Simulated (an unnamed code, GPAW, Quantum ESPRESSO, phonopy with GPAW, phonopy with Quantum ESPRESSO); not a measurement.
# Na3SI (Pm-3m): zone-centre modes from displaced atoms

Wanted: relaxed cell and Γ modes of Na3SI (Pm-3m), from more than one program.

Method: DFT PBE, scalar-relativistic, plane waves, PAW (first level), in the unnamed code.

The structure was built from a prototype and need not be the compound's stable phase.

### Step 1. Starting point

It takes space group Pm-3m (No. 221, cubic). Conventional cell: a = 5.434 Å, b = 5.434 Å, c = 5.434 Å, α = 90.00°, β = 90.00°, γ = 90.00°. Nearest to I lie 12 Na at 3.84 Å. Nearest to S lie 6 Na at 2.72 Å. Nearest to Na lie 2 S at 2.72 Å and 8 Na at 3.84 Å and 4 I at 3.84 Å. Farther neighbours and most contacts between anions are not listed.

### Step 2. A first look

A cheap run with smearing and empty bands tells whether the crystal has a gap, which sets the smearing width and the k meshes later on.

The input, input.yaml:

```yaml
crystal:
  lattice:
    - [5.434, 0.0, 0.0]
    - [0.0, 5.434, 0.0]
    - [0.0, 0.0, 5.434]
  atoms:
    - { symbol: I, position: [0.0, 0.0, 0.0] }
    - { symbol: S, position: [0.5, 0.5, 0.5] }
    - { symbol: Na, position: [0.5, 0.5, 0.0] }
    - { symbol: Na, position: [0.5, 0.0, 0.5] }
    - { symbol: Na, position: [0.0, 0.5, 0.5] }
kpoints:
  mp_grid: { grid: [4, 4, 4] }
hamiltonian:
  xc: pbe
scf:
  occupations: { method: gaussian, width: 0.1 }
output:
  forces: true
  stress: true
  eigenvalues: true
```

Started as:

```console
dft run input.yaml --threads 2 --pin off --max-ram 5120MiB --backend cpu --events-out ev --progress --plain --runs-dir out
```

Numbers of over 12 decimals in the logs are rounded to 6 here.

What it wrote:

```text
Engine: dft, aarch64-unknown-linux-gnu
Pseudopotentials: kind: paw
Pseudopotential: I, paw, valence charge 17, recommended cutoff 420 eV (normal), I.paw
Pseudopotential: S, paw, valence charge 6, recommended cutoff 420 eV (normal), S.paw
Pseudopotential: Na, paw, valence charge 9, recommended cutoff 420 eV (normal), Na.paw
Functional definition: PBE
  parameter kappa = 0.804
  parameter beta = 0.066725
  exchange = pbe_x(kappa = kappa, mu = beta*pi^2/3)
  correlation = pbe_c(beta = beta)
Crystal: 5 atoms, lattice volume = 160.457 Å³
Basis set: ecut = 420 eV, 3119 PW (Γ), exchange–correlation on 80×80×80 points (8 copies of the dense FFT grid, shifted against one another)
Bands: 30, of which v1, the nominal top of the filled ones, is band 25 counted from 1 (24 counted from 0)
Symmetry: 48 space group operations
Space group: Pm-3m (ITA 221), of the structure as read, at distance tolerance 5.4e-5 Å
k-points: 10 of 64
[...]
Σ components = -12879.800824   (vs F -12879.800824, Δ=0.00e0)
--- Forces (eV/Å), atoms counted from 1 ---
  atom   1  I      0.00000000     0.00000000    -0.00000000
  atom   2  S      0.00000000     0.00000000     0.00000000
  atom   3  Na     0.00000000    -0.00000000    -0.00000000
  atom   4  Na    -0.00000000    -0.00000000    -0.00000000
  atom   5  Na     0.00000000     0.00000000     0.00000000
  max |Σ_I F_I| component: 5.46e-29 eV/Å
--- Stress (GPa, compression-positive) ---
       -1.022720       0.000000       0.000000
        0.000000      -1.022720       0.000000
        0.000000       0.000000      -1.022720
  P = ⅓ Tr σ = -1.0227 GPa (-10.227 kbar)
--- Band table (eV; the first three rows and the last of 10) ---
  k-point 0: bands = [... 21 lower, 0.4864, 1.6889, 1.6889, 1.6889, 4.0612, 6.1547, 6.1547, 9.0717]
  k-point 1: bands = [... 21 lower, 0.5773, 1.2456, 1.5838, 1.5838, 4.9101, 6.4476, 6.7230, 8.7120]
  k-point 2: bands = [... 21 lower, 0.6937, 0.9160, 1.4523, 1.4523, 6.1117, 6.6278, 7.0017, 8.0240]
  k-point 9: bands = [... 21 lower, 0.2837, 1.0052, 1.0052, 1.0052, 7.4347, 7.4347, 7.4347, 7.9040]
[key lines of the parts left out:]
SCF converged after 8 iterations
Free energy (F): -12879.800824 eV
Fermi energy:    2.877365 eV
```

Wall time 1.5 s (2 threads of Arm Neoverse V2, shared host); peak memory 0.39 GiB; 2.8 s of CPU time.

Worked out from the results:

- pressure: -1.023 GPa
- gap on the k-mesh: 2.372 eV
- volume per atom: 32.09 Å³

A gap of 2.4 eV opens on this mesh, so the crystal is taken as an insulator; the start stands at -1.0 GPa.

### Step 3. Relaxing the cell and atoms

Harmonic phonons need atoms free of forces, and the cell at zero pressure is wanted, so the reference level first brings cell and atoms to rest.

input.yaml, as its differences from that of step 2:

```diff
@@ -16,3 +16,3 @@
 scf:
-  occupations: { method: gaussian, width: 0.1 }
+  occupations: { method: gaussian, width: 0.02 }
 output:
@@ -21 +21,6 @@
   eigenvalues: true
+relax:
+  adjacent_minimum: "off"
+  f_tol: 0.005
+  max_steps: 80
+  cell: { stress_tol: 0.05 }
```

What it wrote:

```text
[...]
Crystal: 5 atoms, lattice volume = 160.457 Å³
Basis set: ecut = 420 eV, 3119 PW (Γ), exchange–correlation on 80×80×80 points (8 copies of the dense FFT grid, shifted against one another)
Bands: 30, of which v1, the nominal top of the filled ones, is band 25 counted from 1 (24 counted from 0)
Symmetry: 48 space group operations
[...]
k-points: 10 of 64
[...]
SCF iter   1: F=—  HF=-12879.804142 eV  |F-HF|=—  |Δ(HF+E_count)|=         —  Δρ=5.35e-4  dr2=1.06e-3  ethr=1.77e-3  ⟨swp⟩=8.9  Hψ=1433  notcnv=0
[...]
SCF iter   8: F=-12879.800824 eV  HF=-12879.800824 eV  |F-HF|=1.49e-9  |Δ(HF+E_count)|=   9.63e-8  Δρ=1.50e-6  dr2=7.24e-9  ethr=2.00e-10  ⟨swp⟩=8.2  Hψ=1519  notcnv=0
SCF 1 converged in 8 iterations: F = -12879.800824 eV  dr2 = 7.24e-9
[...]
relax step   1: F+E_penalty+E_count = -12879.80082414 eV  Δ(F+E_penalty+E_count) = +0.000e0 eV  max|allowed force component| = 5.901e-29 eV/Å  Δτ_max = 0.0000 Å  P = -1.023 GPa  Ω = 160.457 Å³  (8 SCF iters, dr2 threshold 1.00e-7 eV, accepted)
[...]
relax step   2: F+E_penalty+E_count = -12879.82190964 eV  Δ(F+E_penalty+E_count) = -2.109e-2 eV  max|allowed force component| = 8.947e-30 eV/Å  Δτ_max = 0.0000 Å  P = -0.634 GPa  Ω = 156.436 Å³  energy of the carried Pulay correction = +1.766e-4 eV  (6 SCF iters, dr2 threshold 5.00e-7 eV, accepted)
[...]
relax step   4: F+E_penalty+E_count = -12879.83347475 eV  Δ(F+E_penalty+E_count) = -1.161e-4 eV  max|allowed force component| = 4.449e-29 eV/Å  Δτ_max = 0.0000 Å  P = -0.005 GPa  Ω = 150.939 Å³  energy of the carried Pulay correction = +4.254e-4 eV  (6 SCF iters, dr2 threshold 1.51e-8 eV, accepted)
[...]
relax step   5: F+E_penalty+E_count = -12879.83294599 eV  Δ(F+E_penalty+E_count) = +5.288e-4 eV  max|allowed force component| = 5.175e-29 eV/Å  Δτ_max = 0.0000 Å  P = -0.002 GPa  Ω = 150.939 Å³  stress off target by 1.58e-3 GPa  SCF on the basis re-selected at this cell (its energy is not comparable with the rows above)  (6 SCF iters)
basis re-selected at this cell: Δ(F+E_penalty+E_count) = +5.288e-4 eV, ΔP = +0.003 GPa vs the last step (what re-selecting the basis moved, of the pressure what is left beyond the Pulay correction that the steps carried, after the strain that the cell walked since its last selection, with what the two solves' SCF thresholds leave and, on support functions, any second-order correction that the steps lacked; it is no measure of the basis error at this ecutwfc). The dense FFT grid was sized anew with the basis: this SCF ran on 36×36×36 points, the steps before it on 40×40×40, so part of this shift can come from that change (see relax.cell in the input reference). [rest of the remark cut]
SCF converged after 6 iterations
Free energy (F): -12879.832946 eV
[...]
Internal energy: -12879.832946 eV  (E = F + TS)
E sigma→0 (E₀):  -12879.832946 eV
Fermi energy:    3.345010 eV
[...]
--- Stress (GPa, compression-positive) ---
       -0.001577       0.000000      -0.000000
        0.000000      -0.001577       0.000000
       -0.000000       0.000000      -0.001577
  P = ⅓ Tr σ = -0.0016 GPa (-0.016 kbar)
--- Band table (eV; the first three rows and the last of 10) ---
  k-point 0: bands = [... 21 lower, 0.8068, 2.0991, 2.0991, 2.0991, 4.5907, 6.5826, 6.5826, 9.5246, ... 1 higher]
  k-point 1: bands = [... 21 lower, 0.9078, 1.6147, 1.9778, 1.9778, 5.4843, 6.8787, 7.2380, 9.2035, ... 1 higher]
  k-point 2: bands = [... 21 lower, 1.0400, 1.2535, 1.8243, 1.8243, 6.6695, 7.3417, 7.4084, 8.6435, ... 1 higher]
  k-point 9: bands = [... 21 lower, 0.5814, 1.3371, 1.3371, 1.3371, 7.9953, 7.9953, 7.9953, 8.5219, ... 1 higher]
--- Relaxed structure (4 steps of the walk, 4 accepted, 1 SCFs on fresh bases) ---
  F+E_penalty+E_count = -12879.83294599 eV   max|allowed force component| = 5.175e-29 eV/Å   (the final SCF, on the basis selected at the relaxed cell)
  cell:  # Å, volume = 150.9395 Å³
    - [5.324363, 0, 0]
    - [0, 5.324363, 0]
    - [0, 0, 5.324363]
  atoms:
    - { symbol: I, position: [0, 0, 0] }
    - { symbol: S, position: [0.500000, 0.500000, 0.500000] }
    - { symbol: Na, position: [0.500000, 0.500000, 0] }
    - { symbol: Na, position: [0.500000, 0, 0.500000] }
    - { symbol: Na, position: [0, 0.500000, 0.500000] }
```

Wall time 7.4 s (2 threads); peak memory 0.4 GiB.

Step by step:

| step | energy less that of the first step (eV) | largest force component (eV/Å) | pressure (GPa) | volume (Å³) |
| --- | --- | --- | --- | --- |
| 1 | 0.0000 | 0.0000 | -1.02 | 160.46 |
| 2 | -0.0211 | 0.0000 | -0.63 | 156.44 |
| 3 | -0.0325 | 0.0000 | 0.08 | 150.29 |
| 4 | -0.0327 | 0.0000 | -0.01 | 150.94 |
| 5* | -0.0321 | 0.0000 | 0.00 | 150.94 |

Relaxation steps marked * repeat the geometry before them on a plane-wave basis chosen anew for their cell, so energy and pressure can jump there.

The run keeps the 48 symmetry operations that it works with, so distortions that break them were not tested.

| conventional cell, symmetrised | before | after | change |
| --- | --- | --- | --- |
| a (Å) | 5.434 | 5.324 | -2.0 % |
| b (Å) | 5.434 | 5.324 | -2.0 % |
| c (Å) | 5.434 | 5.324 | -2.0 % |
| volume (Å³/atom) | 32.09 | 30.19 | -5.9 % |

The relaxed structure:

```cif
data_structure
_symmetry_space_group_name_H-M 'P 1'
_symmetry_Int_Tables_number 1
_cell_length_a 5.3244
_cell_length_b 5.3244
_cell_length_c 5.3244
_cell_angle_alpha 90.000
_cell_angle_beta 90.000
_cell_angle_gamma 90.000
_cell_volume 150.94
loop_
_atom_site_label
_atom_site_type_symbol
_atom_site_fract_x
_atom_site_fract_y
_atom_site_fract_z
_atom_site_occupancy
I1 I 0.00000 0.00000 0.00000 1
S2 S 0.50000 0.50000 0.50000 1
Na3 Na 0.50000 0.50000 0.00000 1
Na4 Na 0.50000 0.00000 0.50000 1
Na5 Na 0.00000 0.50000 0.50000 1
```

Numbers from this step:

```
pressure          : -0.001577 GPa
gap on the k-mesh : 2.492 eV
volume per atom   : 30.19 Å³
```

### Step 4. Tight relaxation

Linear response wants forces and stress near zero, so the relaxation is tightened. Mesh or smearing change with it, which can move the cell a little.

The input, input.yaml:

```yaml
crystal:
  lattice:
    - [5.324362545, 0.0, 0.0]
    - [0.0, 5.324362545, 0.0]
    - [0.0, 0.0, 5.324362545]
  atoms:
    - { symbol: I, position: [0.0, 0.0, 0.0] }
    - { symbol: S, position: [0.5, 0.5, 0.5] }
    - { symbol: Na, position: [0.5, 0.5, 0.0] }
    - { symbol: Na, position: [0.5, 0.0, 0.5] }
    - { symbol: Na, position: [0.0, 0.5, 0.5] }
kpoints:
  mp_grid: { grid: [4, 4, 4] }
hamiltonian:
  xc: pbe
scf:
  occupations: { method: fixed }
output:
  forces: true
  stress: true
  eigenvalues: true
  write_density: true
  write_potential: true
  elf: true
  volumetric_format: npy
relax:
  adjacent_minimum: "off"
  f_tol: 0.001
  max_steps: 60
  cell: { stress_tol: 0.01 }
```

What it wrote:

```text
[...]
Crystal: 5 atoms, lattice volume = 150.939 Å³
Basis set: ecut = 420 eV, 2945 PW (Γ), exchange–correlation on 72×72×72 points (8 copies of the dense FFT grid, shifted against one another)
Bands: 30, of which v1, the nominal top of the filled ones, is band 25 counted from 1 (24 counted from 0)
Symmetry: 48 space group operations
[...]
k-points: 10 of 64
[...]
SCF iter   1: F=—  HF=-12879.836982 eV  |F-HF|=—  |Δ(HF+E_count)|=         —  Δρ=8.39e-4  dr2=3.70e-3  ethr=1.77e-3  ⟨swp⟩=5.4  Hψ=1075  notcnv=0  defer=26
[...]
SCF iter   7: F=-12879.832946 eV  HF=-12879.832946 eV  |F-HF|=1.90e-8  |Δ(HF+E_count)|=   1.98e-8  Δρ=3.04e-6  dr2=1.60e-8  ethr=2.00e-10  ⟨swp⟩=16.0  Hψ=2558  notcnv=0
SCF 1 converged in 7 iterations: F = -12879.832946 eV  dr2 = 1.60e-8
  Residual-converged pass: ⟨swp⟩=1.0  Hψ=340  notcnv=0  max |occ|·‖R‖ = 7.0e-9 eV (tolerance 1.0e-8 eV)  dr2=1.60e-8  dr2_onsite=3.73e-9  max |Δocc| = 0.0e0
[...]
relax step   1: F+E_penalty+E_count = -12879.83294599 eV  Δ(F+E_penalty+E_count) = +0.000e0 eV  max|allowed force component| = 1.657e-28 eV/Å  Δτ_max = 0.0000 Å  P = -0.002 GPa  Ω = 150.939 Å³  (7 SCF iters, dr2 threshold 1.00e-7 eV, accepted)
[...]
SCF 2 converged in 8 iterations: F = -12879.832946 eV  dr2 = 2.76e-13
relax step   2: F+E_penalty+E_count = -12879.83294599 eV  Δ(F+E_penalty+E_count) = -8.558e-9 eV  max|allowed force component| = 2.166e-28 eV/Å  Δτ_max = 0.0000 Å  P = -0.002 GPa  Ω = 150.939 Å³  stress off target by 1.58e-3 GPa  SCF on the basis re-selected at this cell (its energy is not comparable with the rows above)  (8 SCF iters)
basis re-selected at this cell: Δ(F+E_penalty+E_count) = -8.558e-9 eV, ΔP = -0.000 GPa vs the last step (what re-selecting the basis moved, of the pressure what is left beyond the Pulay correction that the steps carried, after the strain that the cell walked since its last selection, with what the two solves' SCF thresholds leave and, on support functions, any second-order correction that the steps lacked; it is no m [...]
SCF converged after 8 iterations
Free energy (F): -12879.832946 eV
[...]
Internal energy: -12879.832946 eV  (E = F + TS)
E sigma→0 (E₀):  -12879.832946 eV
Fermi energy:    2.099108 eV
[...]
--- Stress (GPa, compression-positive) ---
       -0.001578      -0.000000       0.000000
       -0.000000      -0.001578       0.000000
        0.000000       0.000000      -0.001578
  P = ⅓ Tr σ = -0.0016 GPa (-0.016 kbar)
--- Band table (eV; the first three rows and the last of 10) ---
  k-point 0: bands = [... 21 lower, 0.8068, 2.0991, 2.0991, 2.0991, 4.5907, 6.5826, 6.5826, 9.5246, ... 1 higher]
  k-point 1: bands = [... 21 lower, 0.9078, 1.6147, 1.9778, 1.9778, 5.4843, 6.8787, 7.2380, 9.2035, ... 1 higher]
  k-point 2: bands = [... 21 lower, 1.0400, 1.2535, 1.8242, 1.8242, 6.6695, 7.3417, 7.4084, 8.6435, ... 1 higher]
  k-point 9: bands = [... 21 lower, 0.5814, 1.3371, 1.3371, 1.3371, 7.9953, 7.9953, 7.9953, 8.5219, ... 1 higher]
--- Relaxed structure (1 steps of the walk, 1 accepted, 1 SCFs on fresh bases) ---
[...]
cell:  # Å, volume = 150.9395 Å³
    - [5.324362545, 0.0, 0.0]
    - [0.0, 5.324362545, 0.0]
    - [0.0, 0.0, 5.324362545]
  atoms:
    - { symbol: I, position: [0.0, 0.0, 0.0] }
    - { symbol: S, position: [0.500000, 0.500000, 0.500000] }
    - { symbol: Na, position: [0.500000, 0.500000, 0.0] }
    - { symbol: Na, position: [0.500000, 0.0, 0.500000] }
    - { symbol: Na, position: [0.0, 0.500000, 0.500000] }
```

Wall time 3.3 s (2 threads); peak memory 0.4 GiB.

Little changed from the start: no atom moved by 0.005 Å and no cell edge by 0.1 %.

Worked out from the results:

```yaml
pressure: -0.001578 GPa
```

The pressure is down to 0.002 GPa, small enough for phonons.

(Continued in part 2 of 3.)

[Host names and launcher messages were left out of these logs when they were recorded.]

[Logs are printed without paths, hosts, clocks, repeated set-up lines and the standing remarks that a program may print on its own settings, such as how far it seeks lower states.]

[Hosts, paths, dates, database ids (printed as entryN), source tags and the programs' standing remarks are cut or masked in the printed files.]

[This study's Quantum ESPRESSO runs used version 7.5.]
